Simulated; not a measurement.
**1 ML Co on Re(0001), fcc site, 1 substrate layers: which magnetic order is lowest**

A self-consistent run ends on one state, which hangs on the start. Several orders of 1 ML Co on Re(0001), fcc site, 1 substrate layers are therefore started and their energies compared.

Calculated with an electronic-structure code; PBE; plane-wave spin-polarised DFT, collinear, PAW, relaxation of atoms; PAW set soft_1.

Report form: the programs' logs are mostly left out.

**1. Set-up**

The cell holds 2 atoms: 1 Re and 1 Co. Cell: a = 2.761 Å, b = 2.761 Å, c = 16.092 Å, α = 90.0°, β = 90.0°, γ = 120.0°. pseudomorphic film on a typed substrate lattice, hard-sphere layer spacings, unrelaxed, 14 A of vacuum. Vacuum lies along c.

Coordinates:

```cif
data_structure
_symmetry_space_group_name_H-M 'P 1'
_symmetry_Int_Tables_number 1
_cell_length_a 2.7608
_cell_length_b 2.7608
_cell_length_c 16.0924
_cell_angle_alpha 90.000
_cell_angle_beta 90.000
_cell_angle_gamma 120.000
_cell_volume 106.22
loop_
_atom_site_label
_atom_site_type_symbol
_atom_site_fract_x
_atom_site_fract_y
_atom_site_fract_z
_atom_site_occupancy
Re1 Re 0.00000 0.00000 0.43499 1
Co2 Co 0.66667 0.33333 0.56501 1
```

**2. A first, coarse relaxation**

The atoms that the input leaves free are moved downhill until their forces fall under the threshold; the cell stays fixed.

input.yaml reads:

```yaml
crystal:
  lattice:
    - [2.7608, 0.0, 0.0]
    - [-1.3804, 2.390923, 0.0]
    - [0.0, 0.0, 16.092446]
  atoms:
    - { symbol: Re, position: [0.0, 0.0, 0.434987] }
    - { symbol: Co, position: [0.666667, 0.333333, 0.565013], spin: 2.0 }
magnetization:
  spin_polarized: true
kpoints:
  mp_grid: { grid: [10, 10, 1] }
hamiltonian:
  xc: pbe
  pseudopotentials: { kind: paw, paw: { folder: soft_1 } }
scf:
  occupations: { method: fermi_dirac, width: 0.15 }
  lower_state_search: "off"
relax:
  adjacent_minimum: "off"
  f_tol: 0.05
  max_steps: 40
```

Launch:

```bash
> dft run input.yaml --threads 4 --pin off --max-ram 8192MiB --backend cpu --events-out ev --progress --plain --runs-dir out
```

Elapsed: 7 s, on 4 threads of Arm Neoverse V1, shared host; peak memory 0.42 GiB; 24 s of CPU time.

Step by step:

| step | energy less that of the first step (eV) | largest force component (eV/Å) |
| --- | --- | --- |
| 1 | 0.0000 | 1.4376 |
| 2 | -0.1714 | 0.1230 |
| 3 | -0.1722 | 0.0024 |

The run keeps the 6 symmetry operations that it works with, so distortions that break them were not tested.

The atoms that moved most (Å):

| atom | dx | dy | dz | length |
| --- | --- | --- | --- | --- |
| Re1 | 0.000 | 0.000 | 0.107 | 0.107 |
| Co2 | 0.000 | 0.000 | -0.107 | 0.107 |

Final coordinates:

```xyz
2
Lattice="2.7608 0.0000 0.0000 -1.3804 2.3909 0.0000 0.0000 0.0000 16.0924" Properties=species:S:1:pos:R:3
Re    0.0000    0.0000    7.1067
Co    1.3804    0.7970    8.9858
```

The relaxation ends 86 meV an atom lower, with a largest force component of 0.0024 eV/Å.

**3. Relaxation**

The relaxation goes on from the geometry reached so far.

input.yaml, the sections that differ from step 2:

```yaml
crystal:
  lattice:
    - [2.76080004, 0.0, 0.0]
    - [-1.38040002, 2.39092297, 0.0]
    - [0.0, 0.0, 16.092446]
  atoms:
    - { symbol: Re, position: [0.0, 0.0, 0.44161589] }
    - { symbol: Co, position: [0.66666667, 0.33333333, 0.55838411], spin: 2.0 }
kpoints:
  mp_grid: { grid: [14, 14, 1] }
relax:
  adjacent_minimum: "off"
  f_tol: 0.01
  max_steps: 60
# magnetization, hamiltonian, scf: as in step 2
```

Run time: 6.2 s. Hardware: 4 threads; peak memory 0.47 GiB; 23 s of CPU time.

Hardly anything moved in the relaxation; the energy changed by under 0.2 meV an atom.

**4. Run 1 (ferro +)**

The density is converged from the given moments; the state reached depends on that start.

All moments start parallel, the simplest order.

Changes to input.yaml since step 3:

```diff
@@ -18,5 +18,6 @@
   lower_state_search: "off"
-relax:
-  adjacent_minimum: "off"
-  f_tol: 0.01
-  max_steps: 60
+checkpoint:
+  write: ground.run
+  compress: false
+  write_wavefunctions: false
+  write_every: 100000
```

Elapsed: 4.7 s, on 4 threads; peak memory 0.44 GiB; 16 s of CPU time.

Site moment by atom:

| atom | site moment (μB) |
| --- | --- |
| Re1 | -0.04 |
| Co2 | 1.08 |

The run ends ferromagnetic, with moments up to 1.08 μB.

**5. Order 2, typed as antiferro q=(0,1/2,0) +−**

Wavevectors q are in fractions of the reciprocal vectors of the first cell as typed.

Now an order with opposed moments, at the same cutoff and smearing.

This order needs a doubled cell of 4 atoms.

input.yaml, the sections that differ from step 4:

```yaml
crystal:
  lattice:
    - [2.76080004, 0.0, 0.0]
    - [-2.76080004, 4.78184594, 0.0]
    - [0.0, 0.0, 16.092446]
  atoms:
    - { symbol: Re, position: [0.0, 0.0, 0.44161589] }
    - { symbol: Re, position: [0.0, 0.5, 0.44161589] }
    - { symbol: Co, position: [0.66666667, 0.166666665, 0.55838411], spin: 2.0 }
    - { symbol: Co, position: [0.66666667, 0.666666665, 0.55838411], spin: -2.0 }
kpoints:
  mp_grid: { grid: [14, 7, 1] }
# magnetization, hamiltonian, scf, checkpoint: as in step 4
```

It took 11 s on 4 threads; peak memory 0.69 GiB.

Site moment by atom:

| atom | site moment (μB) |
| --- | --- |
| Re1 | 0.034 |
| Re2 | -0.034 |
| Co3 | 0.902 |
| Co4 | -0.902 |

The run ends antiferromagnetic, with moments up to 0.902 μB, 9.05 meV an atom above the first run in free energy.

**6. Ranking**

Lowest of the starts tried; no proof of the ground state. Ranking, by row:

| typed order | final state | order kept | energy over the lowest (meV an atom) | energy (meV a magnetic atom) | largest moment (μB) | net moment (μB a cell) | atoms |
| --- | --- | --- | --- | --- | --- | --- | --- |
| ferro + | ferromagnetic | yes | 0 | 0 | 1.08 | 1.001 | 2 |
| antiferro q=(0,1/2,0) +- | antiferromagnetic | yes | 9.051 | 18.1 | 0.902 | 0 | 4 |

**7. Summary of results**

```
lowest state found                : ferromagnetic (typed ferro +)
largest site moment in that state : 1.08 μB
net moment a cell in that state   : 1 μB
next state                        : antiferromagnetic, 18.1 meV a magnetic atom higher
```

Of the runs that finished, the ferromagnetic state from the start «ferro +» lies lowest, with moments up to 1.08 μB, 18 meV a magnetic atom below the next, an antiferromagnetic state. These are free energies at a smearing of 0.15 eV.

Caveats: Only free energies at a smearing of 0.15 eV are compared; with states at the Fermi level the differences shift at zero width. Only the starts of this study were tried; further patterns, canted and longer-period orders are not in the ranking. The program's own search for lower states was off in the run that this rests on.

[Logs and program files are shortened in this print: banners, set-up blocks, solver, clock and traceback lines can be left out without a mark of their own.]

[Logs are printed without paths, hosts, clocks, repeated set-up lines and the standing remarks that a program may print on its own settings, such as how far it seeks lower states.]

[Hosts, paths, dates, database ids (printed as entryN), source tags and the programs' standing remarks are cut or masked in the printed files.]

[Where a cell is said to come from a database of computed structures, the database is the Materials Project.]
